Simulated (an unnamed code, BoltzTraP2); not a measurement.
# Band extrema and thermoelectric coefficients of NaTlF2 (invented, alpha-NaFeO2 type), part 2 of 4

Wanted: the gap, valleys, effective masses and constant-relaxation-time transport of NaTlF2 (invented, alpha-NaFeO2 type).

unnamed code; DFT PBE, scalar-relativistic, plane waves, PAW.

So far, gap on the ground-state mesh (eV): step 2 (a first look on a coarse mesh) 2.07; step 3 (relaxing cell and atoms) 2.90.

## 4. Relaxing the structure

Band edges move by tens of meV for each per cent of volume, so cell and ions are relaxed before anything is read from the bands.

The input, input.yaml:

```yaml
crystal:
  lattice:
    - [1.8125518596, 1.046477304, 6.165415357]
    - [-1.8125518596, 1.046477304, 6.165415357]
    - [0.0, -2.0929546081, 6.165415357]
  atoms:
    - { symbol: Na, position: [1.0, 0.0, 0.0] }
    - { symbol: Tl, position: [0.5, 0.5, 0.5] }
    - { symbol: F, position: [0.2662931719, 0.2662931719, 0.2662931719] }
    - { symbol: F, position: [0.7337068281, 0.7337068281, 0.7337068281] }
kpoints:
  mp_grid: { grid: [9, 9, 9] }
hamiltonian:
  xc: pbe
scf:
  occupations: { method: gaussian, width: 0.02 }
output:
  forces: true
  stress: true
  eigenvalues: true
  write_density: true
  write_potential: true
  elf: true
  volumetric_format: npy
relax:
  adjacent_minimum: "off"
  f_tol: 0.005
  max_steps: 80
  cell: { stress_tol: 0.05 }
```

The run is started by

```
$ dft run input.yaml --threads 2 --pin off --max-ram 5120MiB --backend cpu --events-out ev --progress --plain --runs-dir out
```

Numbers of over 12 decimals in the logs are rounded to 6 here.

The log of the run:

```text
[...]
Crystal: 4 atoms, lattice volume = 70.167 Å³
Basis set: ecut = 420 eV, 1365 PW (Γ), FFT grids on a1−a2, a2, −a2+a3, exchange–correlation on 50×90×50 points (8 copies of the dense FFT grid, shifted against one another)
Bands: 22, of which v1, the nominal top of the filled ones, is band 18 counted from 1 (17 counted from 0)
Symmetry: 12 space group operations
[...]
k-points: 85 of 729
[...]
SCF iter   1: F=—  HF=-14550.408438 eV  |F-HF|=—  |Δ(HF+E_count)|=         —  Δρ=1.07e-3  dr2=4.93e-4  ethr=1.77e-3  ⟨swp⟩=6.3  Hψ=7993  notcnv=0
[...]
SCF iter   6: F=-14550.407756 eV  HF=-14550.407756 eV  |F-HF|=1.08e-9  |Δ(HF+E_count)|=   7.11e-8  Δρ=1.28e-5  dr2=9.07e-8  ethr=2.78e-10  ⟨swp⟩=6.0  Hψ=11972  notcnv=0
SCF 1 converged in 6 iterations: F = -14550.407756 eV  dr2 = 9.07e-8
[...]
relax step   1: F+E_penalty+E_count = -14550.40775640 eV  Δ(F+E_penalty+E_count) = +0.000e0 eV  max|allowed force component| = 2.157e-2 eV/Å  Δτ_max = 0.0000 Å  P = -0.044 GPa  Ω = 70.167 Å³  (6 SCF iters, dr2 threshold 1.00e-7 eV, accepted)
Crystal: 4 atoms, lattice volume = 69.995 Å³
Basis set: ecut = 420 eV, 1347 PW (Γ), FFT grids on a1−a2, a2, −a2+a3, exchange–correlation on 50×90×50 points (8 copies of the dense FFT grid, shifted against one another)
[...]
SCF iter   5: F=-14550.409477 eV  HF=-14550.409477 eV  |F-HF|=2.32e-8  |Δ(HF+E_count)|=   2.42e-7  Δρ=7.96e-6  dr2=7.28e-8  ethr=8.22e-10  ⟨swp⟩=9.2  Hψ=13009  notcnv=0
SCF 2 converged in 5 iterations: F = -14550.409477 eV  dr2 = 7.28e-8
relax step   2: F+E_penalty+E_count = -14550.40947690 eV  Δ(F+E_penalty+E_count) = -1.720e-3 eV  max|allowed force component| = 2.061e-2 eV/Å  Δτ_max = 0.0088 Å  P = +0.069 GPa  Ω = 69.995 Å³  energy of the carried Pulay correction = +3.887e-4 eV  (5 SCF iters, dr2 threshold 2.96e-7 eV, accepted)
Crystal: 4 atoms, lattice volume = 70.162 Å³
Basis set: ecut = 420 eV, 1335 PW (Γ), FFT grids on a1−a2, a2, −a2+a3, exchange–correlation on 50×90×50 points (8 copies of the dense FFT grid, shifted against one another)
[...]
SCF iter   5: F=-14550.409225 eV  HF=-14550.409225 eV  |F-HF|=1.90e-8  |Δ(HF+E_count)|=   1.58e-7  Δρ=7.02e-6  dr2=2.30e-8  ethr=2.76e-10  ⟨swp⟩=8.5  Hψ=12247  notcnv=0
SCF 3 converged in 5 iterations: F = -14550.409225 eV  dr2 = 2.30e-8
relax step   3: F+E_penalty+E_count = -14550.40922493 eV  Δ(F+E_penalty+E_count) = +2.520e-4 eV  max|allowed force component| = 9.502e-3 eV/Å  Δτ_max = 0.0042 Å  P = -0.103 GPa  Ω = 70.162 Å³  energy of the carried Pulay correction = +1.142e-5 eV  (5 SCF iters, dr2 threshold 9.94e-8 eV, accepted)
[...]
relax step   4: F+E_penalty+E_count = -14550.40954009 eV  Δ(F+E_penalty+E_count) = -3.152e-4 eV  max|allowed force component| = 1.637e-3 eV/Å  Δτ_max = 0.0014 Å  P = -0.017 GPa  Ω = 70.055 Å³  energy of the carried Pulay correction = +2.535e-4 eV  (4 SCF iters, dr2 threshold 6.58e-8 eV, accepted)
[...]
relax step   5: F+E_penalty+E_count = -14550.40946033 eV  Δ(F+E_penalty+E_count) = +7.977e-5 eV  max|allowed force component| = 1.606e-3 eV/Å  Δτ_max = 0.0000 Å  P = -0.020 GPa  Ω = 70.055 Å³  stress off target by 5.21e-2 GPa  SCF on the basis re-selected at this cell (its energy is not comparable with the rows above)  (6 SCF iters)
[...]
relax step   6: F+E_penalty+E_count = -14550.40962113 eV  Δ(F+E_penalty+E_count) = -1.608e-4 eV  max|allowed force component| = 2.400e-4 eV/Å  Δτ_max = 0.0002 Å  P = -0.003 GPa  Ω = 70.000 Å³  energy of the carried Pulay correction = +1.209e-4 eV  (5 SCF iters, dr2 threshold 6.79e-9 eV, accepted)
[...]
SCF iter   5: F=-14550.409424 eV  HF=-14550.409424 eV  |F-HF|=9.09e-12  |Δ(HF+E_count)|=  3.82e-11  Δρ=1.35e-7  dr2=1.50e-11  ethr=1.00e-12  ⟨swp⟩=5.0  Hψ=7594  notcnv=0
SCF 7 converged in 5 iterations: F = -14550.409424 eV  dr2 = 1.50e-11
relax step   7: F+E_penalty+E_count = -14550.40942394 eV  Δ(F+E_penalty+E_count) = +1.972e-4 eV  max|allowed force component| = 2.337e-4 eV/Å  Δτ_max = 0.0000 Å  P = -0.006 GPa  Ω = 70.000 Å³  stress off target by 1.37e-2 GPa  SCF on the basis re-selected at this cell (its energy is not comparable with the rows above)  (5 SCF iters)
[...]
SCF converged after 5 iterations
Free energy (F): -14550.409424 eV
[...]
Internal energy: -14550.409424 eV  (E = F + TS)
E sigma→0 (E₀):  -14550.409424 eV
Fermi energy:    5.268442 eV
[...]
--- Forces (eV/Å), atoms counted from 1 ---
  atom   1  Na     0.00000000    -0.00000000    -0.00000000
  atom   2  Tl     0.00000000     0.00000000    -0.00000000
  atom   3  F      0.00000000    -0.00000000     0.00023374
  atom   4  F      0.00000000     0.00000000    -0.00023374
  max |Σ_I F_I| component: 5.42e-20 eV/Å
--- Stress (GPa, compression-positive) ---
       -0.013681       0.000000      -0.000000
        0.000000      -0.013681      -0.000000
       -0.000000      -0.000000       0.009683
  P = ⅓ Tr σ = -0.0059 GPa (-0.059 kbar)
--- Band table (eV; the first three rows and the last of 85) ---
  k-point 0: bands = [... 14 lower, 2.2057, 2.2677, 2.2677, 2.4683, 8.3640, 11.1005, 14.4808, 14.4808]
  k-point 1: bands = [... 14 lower, 2.1877, 2.2377, 2.2492, 2.8134, 8.5894, 11.2678, 12.9857, 14.1078]
  k-point 2: bands = [... 14 lower, 2.1435, 2.2005, 2.2270, 3.1804, 9.1936, 10.4134, 11.9746, 13.3202]
  k-point 84: bands = [... 14 lower, 2.1004, 2.1999, 2.3363, 3.3523, 7.6165, 12.9438, 13.9741, 14.1368]
--- Relaxed structure (5 steps of the walk, 5 accepted, 2 SCFs on fresh bases) ---
[...]
cell:  # Å, volume = 70.0004 Å³
    - [1.800058, 1.039264, 6.236444]
    - [-1.800058, 1.039264, 6.236444]
    - [0, -2.078528, 6.236444]
  atoms:
    - { symbol: Na, position: [1.0, -5.551115123125783e-17, 0.0] }
    - { symbol: Tl, position: [0.500000, 0.500000, 0.500000] }
    - { symbol: F, position: [0.265979, 0.265979, 0.265979] }
    - { symbol: F, position: [0.734021, 0.734021, 0.734021] }
```

It took 21 s on 2 threads of Arm Neoverse V2, shared host; peak memory 0.42 GiB; 41 s of CPU time.

Step by step:

| step | energy less that of the first step (eV) | largest force component (eV/Å) | pressure (GPa) | volume (Å³) |
| --- | --- | --- | --- | --- |
| 1 | 0.0000 | 0.0216 | -0.04 | 70.17 |
| 2 | -0.0017 | 0.0206 | 0.07 | 69.99 |
| 3 | -0.0015 | 0.0095 | -0.10 | 70.16 |
| 4 | -0.0018 | 0.0016 | -0.02 | 70.05 |
| 5* | -0.0017 | 0.0016 | -0.02 | 70.05 |
| 6 | -0.0019 | 0.0002 | 0.00 | 70.00 |
| 7* | -0.0017 | 0.0002 | -0.01 | 70.00 |

Relaxation steps marked * repeat the geometry before them on a plane-wave basis chosen anew for their cell, so energy and pressure can jump there.

Forces are held to the 12 operations that the run works with; a distortion that breaks them can't arise in this run.

| conventional cell, symmetrised | before | after | change |
| --- | --- | --- | --- |
| a (Å) | 3.625 | 3.600 | -0.7 % |
| b (Å) | 3.625 | 3.600 | -0.7 % |
| c (Å) | 18.496 | 18.709 | +1.2 % |
| volume (Å³/atom) | 17.54 | 17.50 | -0.2 % |

Final coordinates:

```xyz
4
Lattice="1.8001 1.0393 6.2364 -1.8001 1.0393 6.2364 0.0000 -2.0785 6.2364" Properties=species:S:1:pos:R:3 pbc="T T T"
Na    1.8001    1.0393    6.2364
Tl    0.0000    0.0000    9.3547
F     0.0000    0.0000    4.9763
F     0.0000    0.0000   13.7330
```

Numbers from this step:

```yaml
free_energy: -14550.4094 eV
pressure: -0.005893 GPa
energy_per_atom: -3637.6024 eV
volume_per_atom: 17.50 Å³
vbm_k: 0.1111, 0.4444, -0.2222
cbm_k: 0, 0.4444, -0.4444
gap_on_the_ground_state_mesh: 3.015 eV
direct_gap_on_the_ground_state_mesh: 3.214 eV
```

Valence density in the ac plane of the conventional cell at fractional y = 0.000, with atoms of Na and Tl and F within 0.2 Å of it. It is the smooth field of the valence electrons, not physical close to the nuclei.

Ten steps, logarithmic in the rise over the least value, from '0' (0 e/Å³) to '9' (11 e/Å³), each cell a mean:
```
98510000001268
00000111110000
00000111110000
00011233321100
11111223221111
76421000011356
98631000012479
33210000000123
00000011000000
00000111110000
43321111111233
88653100123578
77642100123567
22211111111122
00000111110000
00000001000000
54310000001235
98631000012479
54321111111245
00012233321100
00011223221000
00000111110000
11000111110001
99620000001379
```
Columns run along a (3.6 Å), rows up along c (18.7 Å), edges of the conventional cell, whose origin can differ from the input's. Atoms in or near the plane, at fractional coordinates: Na at (0.00, 0.00), Tl at (0.00, 0.50), F at (0.00, 0.27), F at (0.00, 0.73).

Electrostatic potential energy in the ac plane of the conventional cell at fractional y = 0.000, with atoms of Na and Tl and F within 0.2 Å of it. With pseudopotentials it is smooth inside the atoms' cores, unlike the true potential.

Values in eV, 24 rows by 14 columns, each cell a mean:
```
-25 -21  -6   3   7   9  10  10   9   8   6   1 -13 -23
  6   7   8   9   9  10  10  10  10  10   9   8   7   6
  8   8   8   8   8   8   7   7   7   8   8   8   8   8
  8   8   7   6   4   1  -1  -2   0   2   4   6   7   8
  9   9   8   7   5   2   0   0   1   3   5   7   8   9
-13  -8   4   9   9   8   7   7   8   8   9   8  -1 -10
-35 -30 -11   8  10   9   9   8   9   9  10   4 -20 -33
  6   7   9   9   8   7   6   6   7   8   9   9   9   7
 10  10   9   9   8   8   7   7   7   8   9   9  10  10
  9   9   9   9  10  10   9   9   9   9  10   9   9   9
 -8  -5   0   4   7   8   9   9   9   8   6   3  -2  -6
-37 -37 -34 -18  -2   5   7   7   6   3  -7 -25 -36 -37
-35 -34 -28 -13   0   5   7   8   7   4  -4 -19 -31 -35
  0   1   4   6   8   9   9  10   9   9   7   6   3   1
  9   9   9   9  10   9   9   9   9   9   9   9   9   9
 10  10   9   9   8   7   7   6   7   8   8   9  10  10
 -2   2   8   9   9   8   7   6   7   8   9   9   5   0
-38 -33 -13   7  10   9   9   9   9  10  10   3 -23 -35
 -3   1   7   9   8   7   6   6   7   8   9   9   5  -1
  9   8   7   6   4   1  -1  -2  -1   2   5   7   8   8
  8   8   7   6   5   2   1   0   1   3   5   7   7   8
  8   8   9   9   9   8   8   8   8   9   9   9   9   8
  4   5   6   8   9  10  10  10  10   9   9   7   6   4
-32 -29 -12   2   6   9  10  10   9   8   5  -1 -20 -31
```
Columns run along a (3.6 Å; values clipped at the 3rd and 97th percentile), rows up along c (18.7 Å), edges of the conventional cell, whose origin can differ from the input's. Atoms in or near the plane, at fractional coordinates: Na at (0.00, 0.00), Tl at (0.00, 0.50), F at (0.00, 0.27), F at (0.00, 0.73).

ELF in the ac plane of the conventional cell at fractional y = 0.000, with atoms of Na and Tl and F within 0.2 Å of it. It is the smooth field of the valence electrons, not physical close to the nuclei.

Values, 24 rows by 14 columns, each cell a mean:
```
0.45 0.46 0.37 0.15 0.05 0.11 0.17 0.19 0.15 0.07 0.06 0.22 0.43 0.47
0.06 0.04 0.03 0.06 0.15 0.28 0.36 0.39 0.34 0.23 0.10 0.03 0.03 0.05
0.01 0.02 0.04 0.07 0.10 0.12 0.13 0.14 0.13 0.11 0.08 0.06 0.03 0.02
0.03 0.05 0.11 0.20 0.28 0.32 0.34 0.35 0.34 0.31 0.25 0.17 0.08 0.04
0.14 0.12 0.10 0.14 0.22 0.30 0.35 0.36 0.34 0.27 0.19 0.13 0.11 0.13
0.69 0.67 0.57 0.37 0.17 0.10 0.11 0.12 0.11 0.12 0.24 0.45 0.62 0.68
0.65 0.74 0.78 0.65 0.37 0.11 0.03 0.01 0.04 0.19 0.48 0.72 0.78 0.71
0.55 0.51 0.39 0.22 0.08 0.02 0.02 0.02 0.02 0.03 0.11 0.28 0.45 0.53
0.04 0.03 0.02 0.02 0.04 0.06 0.07 0.07 0.07 0.05 0.03 0.02 0.03 0.04
0.07 0.06 0.04 0.06 0.14 0.28 0.39 0.41 0.36 0.24 0.12 0.06 0.05 0.06
0.35 0.34 0.29 0.20 0.13 0.11 0.14 0.16 0.13 0.12 0.16 0.23 0.31 0.34
0.09 0.15 0.30 0.40 0.35 0.23 0.11 0.07 0.14 0.28 0.38 0.38 0.23 0.12
0.17 0.22 0.34 0.38 0.32 0.20 0.10 0.06 0.12 0.25 0.35 0.39 0.30 0.20
0.31 0.28 0.22 0.15 0.11 0.15 0.21 0.23 0.18 0.12 0.11 0.17 0.25 0.29
0.03 0.03 0.03 0.07 0.15 0.27 0.35 0.37 0.32 0.22 0.11 0.04 0.03 0.03
0.10 0.08 0.04 0.02 0.02 0.03 0.04 0.04 0.04 0.03 0.02 0.03 0.06 0.09
0.66 0.63 0.53 0.33 0.13 0.03 0.02 0.02 0.02 0.06 0.20 0.41 0.58 0.64
0.64 0.73 0.78 0.66 0.38 0.11 0.03 0.02 0.05 0.19 0.49 0.73 0.78 0.70
0.61 0.56 0.44 0.27 0.14 0.13 0.16 0.18 0.15 0.12 0.16 0.32 0.50 0.59
0.08 0.08 0.10 0.17 0.26 0.33 0.37 0.38 0.36 0.31 0.23 0.14 0.08 0.07
0.03 0.05 0.10 0.18 0.24 0.28 0.30 0.30 0.29 0.27 0.22 0.15 0.07 0.04
0.01 0.02 0.03 0.06 0.09 0.13 0.15 0.16 0.15 0.11 0.08 0.05 0.02 0.01
0.14 0.10 0.05 0.05 0.13 0.28 0.38 0.40 0.35 0.23 0.10 0.04 0.07 0.12
0.41 0.50 0.47 0.21 0.04 0.05 0.10 0.11 0.09 0.04 0.08 0.31 0.50 0.47
```
Columns run along a (3.6 Å), rows up along c (18.7 Å), edges of the conventional cell, whose origin can differ from the input's. Atoms in or near the plane, at fractional coordinates: Na at (0.00, 0.00), Tl at (0.00, 0.50), F at (0.00, 0.27), F at (0.00, 0.73).

## 5. Tight relaxation

The runs that follow take small differences, which need a base closer to rest than an ordinary relaxation gives.

The input, input.yaml:

```yaml
crystal:
  lattice:
    - [1.8000578981, 1.039263912, 6.2364444443]
    - [-1.8000578981, 1.039263912, 6.2364444443]
    - [0.0, -2.0785278241, 6.2364444443]
  atoms:
    - { symbol: Na, position: [1.0, 0.0, 0.0] }
    - { symbol: Tl, position: [0.5, 0.5, 0.5] }
    - { symbol: F, position: [0.2659790413, 0.2659790413, 0.2659790413] }
    - { symbol: F, position: [0.7340209587, 0.7340209587, 0.7340209587] }
kpoints:
  mp_grid: { grid: [9, 9, 9] }
hamiltonian:
  xc: pbe
scf:
  occupations: { method: fixed }
output:
  forces: true
  stress: true
  eigenvalues: true
relax:
  adjacent_minimum: "off"
  f_tol: 0.001
  max_steps: 60
  cell: { stress_tol: 0.01 }
```

The log of the run:

```text
[...]
Crystal: 4 atoms, lattice volume = 70.000 Å³
Basis set: ecut = 420 eV, 1335 PW (Γ), FFT grids on a1−a3, a2−a3, a3, exchange–correlation on 50×50×90 points (8 copies of the dense FFT grid, shifted against one another)
Bands: 22, of which v1, the nominal top of the filled ones, is band 18 counted from 1 (17 counted from 0)
Symmetry: 12 space group operations
[...]
--- Relaxed structure (2 steps of the walk, 2 accepted, 1 SCFs on fresh bases) ---
[...]
cell:  # Å, volume = 69.9927 Å³
    - [1.799722, 1.039070, 6.238079]
    - [-1.799722, 1.039070, 6.238079]
    - [0, -2.078140, 6.238079]
  atoms:
    - { symbol: Na, position: [1.0, 5.551115123125783e-17, 0.0] }
    - { symbol: Tl, position: [0.500000, 0.500000, 0.5] }
    - { symbol: F, position: [0.265976, 0.265976, 0.265976] }
    - { symbol: F, position: [0.734024, 0.734024, 0.734024] }
[key lines of the parts left out:]
SCF converged after 7 iterations
Free energy (F): -14550.409447 eV
Fermi energy:    3.761773 eV
P = ⅓ Tr σ = -0.0038 GPa (-0.038 kbar)
```

Elapsed: 8.6 s, on 2 threads; peak memory 0.41 GiB.

Little changed from the start: no atom moved by 0.005 Å and no cell edge by 0.1 %.

Numbers from this step:

| Property | Result |
| --- | --- |
| pressure | -0.003761 GPa |
| gap on the ground-state mesh | 3.013 eV |
| direct gap on the ground-state mesh | 3.212 eV |

## 6. Bands over the whole zone

A mesh of 18×18×18 points at fixed density shows where the extrema lie and feeds the interpolation.

The input, input.yaml:

```yaml
crystal:
  lattice:
    - [1.7997222304, 1.0390701142, 6.2380792868]
    - [-1.7997222304, 1.0390701142, 6.2380792868]
    - [0.0, -2.0781402284, 6.2380792868]
  atoms:
    - { symbol: Na, position: [1.0, 0.0, 0.0] }
    - { symbol: Tl, position: [0.5, 0.5, 0.5] }
    - { symbol: F, position: [0.2659761071, 0.2659761071, 0.2659761071] }
    - { symbol: F, position: [0.7340238929, 0.7340238929, 0.7340238929] }
kpoints:
  mp_grid: { grid: [9, 9, 9] }
  band_path:
    path:
      - [[0.0, 0.0, 0.0], [0.5, 0.5, 0.5], [0.81483653, 0.18516347, 0.5]]
      - [[0.5, -0.18516347, 0.18516347], [0.5, 0.0, 0.0], [0.0, 0.0, 0.0], [0.34258173, -0.34258173, 0.0]]
      - [[0.65741827, 0.0, 0.34258173], [0.5, 0.0, 0.5], [0.0, 0.0, 0.0]]
    npoints: 8
hamiltonian:
  xc: pbe
scf:
  occupations: { method: gaussian, width: 0.01 }
  n_extra_bands: 10
output:
  eigenvalues: true
  boltztrap: { nscf_kmesh: [18, 18, 18] }
checkpoint:
  read: start.run
  write: ck
  compress: false
  write_wavefunctions: false
  write_every: 100000
```

The log of the run:

```text
Warning: checkpoint.read: basis.xc_grid differs: saved 2, current 1 (points along each axis for each point of the dense box; where the key is left out runs that use forces, runs that use the stress, dielectric runs by a finite field, finite-displacement phonons, runs of phonons.displacement_patterns under a GGA or a meta-GGA, phonons by method: dfpt, dielectric runs by the response, runs on support functions, runs on [...]
[...]
Crystal: 4 atoms, lattice volume = 69.993 Å³
Basis set: ecut = 420 eV, 1335 PW (Γ), FFT grids on a1−a3, a2−a3, a3
Bands: 28, of which v1, the nominal top of the filled ones, is band 18 counted from 1 (17 counted from 0)
Symmetry: 12 space group operations
[...]
k-points: 85 of 729
[...]
SCF iter   2: F=-14550.409666 eV  HF=-14550.409666 eV  |F-HF|=1.42e-9  |Δ(HF+E_count)|=   7.95e-9  Δρ=1.35e-6  dr2=4.32e-10  ethr=5.90e-12  ⟨swp⟩=4.7  Hψ=7949  notcnv=0
SCF 1 converged in 2 iterations: F = -14550.409666 eV  dr2 = 4.32e-10
[...]
NSCF: frozen V_eff on 59 k-points
[...]
SCF converged after 2 iterations
Free energy (F): -14550.409666 eV
[...]
Internal energy: -14550.409666 eV  (E = F + TS)
E sigma→0 (E₀):  -14550.409666 eV
Fermi energy:    5.268436 eV
[...]
--- Band table (eV; the first three rows and the last of 85) ---
  k-point 0: bands = [... 14 lower, 2.2072, 2.2691, 2.2691, 2.4690, 8.3650, 11.1006, 14.4863, 14.4863, ... 6 higher]
  k-point 1: bands = [... 14 lower, 2.1892, 2.2387, 2.2505, 2.8142, 8.5905, 11.2682, 12.9897, 14.1127, ... 6 higher]
  k-point 2: bands = [... 14 lower, 2.1449, 2.2018, 2.2276, 3.1810, 9.1951, 10.4160, 11.9749, 13.3241, ... 6 higher]
  k-point 84: bands = [... 14 lower, 2.1019, 2.2010, 2.3375, 3.3528, 7.6181, 12.9479, 13.9727, 14.1416, ... 6 higher]
```

Run time: 16 s. Hardware: 2 threads; peak memory 0.69 GiB.

Numbers from this step:

| Quantity | Value |
| --- | --- |
| free energy | -14550.4097 eV |

The electronic bands at the labelled points (eV, zero at the Fermi level of the run; v1 is the highest filled band, c1 the lowest empty one):

| point | v4 | v3 | v2 | v1 | c1 | c2 | c3 |
| --- | --- | --- | --- | --- | --- | --- | --- |
| Γ | -3.06 | -3.00 | -3.00 | -2.80 | 3.10 | 5.83 | 9.22 |
| halfway | -3.12 | -2.94 | -2.94 | -2.28 | 2.49 | 6.83 | 9.23 |
| T | -3.15 | -2.91 | -2.91 | -1.91 | 2.00 | 8.71 | 8.81 |
| halfway | -3.26 | -3.22 | -3.03 | -1.91 | 3.71 | 4.50 | 6.58 |
| H2 | -3.63 | -3.23 | -3.17 | -1.54 | 2.58 | 3.10 | 5.87 |
| jump to H0 | -3.63 | -3.23 | -3.17 | -1.54 | 2.58 | 3.10 | 5.87 |
| halfway | -3.50 | -3.26 | -3.22 | -1.51 | 1.92 | 4.59 | 5.83 |
| L | -3.42 | -3.21 | -3.16 | -1.58 | 1.51 | 5.67 | 6.84 |
| halfway | -3.14 | -3.08 | -3.06 | -2.01 | 4.09 | 4.63 | 6.87 |
| Γ | -3.06 | -3.00 | -3.00 | -2.80 | 3.10 | 5.83 | 9.22 |
| halfway | -3.27 | -3.18 | -2.95 | -1.89 | 4.00 | 4.54 | 6.41 |
| S0 | -3.54 | -3.27 | -3.16 | -1.52 | 2.68 | 2.97 | 5.90 |
| jump to S2 | -3.54 | -3.27 | -3.16 | -1.52 | 2.68 | 2.97 | 5.90 |
| halfway | -3.45 | -3.14 | -3.06 | -1.72 | 1.69 | 4.99 | 5.61 |
| F | -3.36 | -3.01 | -3.01 | -1.85 | 1.32 | 5.44 | 6.84 |
| halfway | -3.22 | -2.99 | -2.99 | -2.01 | 3.93 | 4.49 | 7.29 |
| Γ | -3.06 | -3.00 | -3.00 | -2.80 | 3.10 | 5.83 | 9.22 |

The electronic bands as a text plot (rows in eV, shown from -6.8 to 5.1 only; labels by their first letter):

```
    4.8 |            +    +      ++          ++     +    +
    4.3 |         +++             +         +  +          +++
    3.8 |         +   +            +       ++      +       ++
    3.3 |          ++  + +       +  +++++++     + +       +  ++++
    2.8 |++      +   +  +                    ++  +
    2.3 |  ++ +++     ++ +     ++              ++ ++     +
    1.9 |    +            +++ +                     +
    1.4 |                    +                       ++++
    0.9 |
    0.4 |
   -0.1 |
   -0.6 |
   -1.1 |
   -1.6 |            ************            ************
   -2.1 |  **********            ***     ****            *****
   -2.6 |**                         *****                     ***
   -3.1 |********************************************************
   -3.6 |****   *********************** ************************
   -4.1 |    ***   ***************           **************
   -4.6 |
   -5.1 |             *********                *********
   -5.6 |          ***         **            **         **
   -6.1 |         *              **        **             ***
   -6.5 |*********                 ********                  ****
         Γ   T        H|H    L         Γ         S|S   F        Γ
```

On this path the gap is indirect, 2.81 eV, with the valence top between H0 and L and the conduction bottom at F. The least direct gap is 3.09 eV.

(Continued in part 3 of 4.)

[Launcher and loader lines and one remark on files are left out of these logs.]

[Logs are printed without paths, hosts, clocks, repeated set-up lines and the standing remarks that a program may print on its own settings, such as how far it seeks lower states.]

[Hosts, paths, dates, database ids (printed as entryN), source tags and the programs' standing remarks are cut or masked in the printed files.]
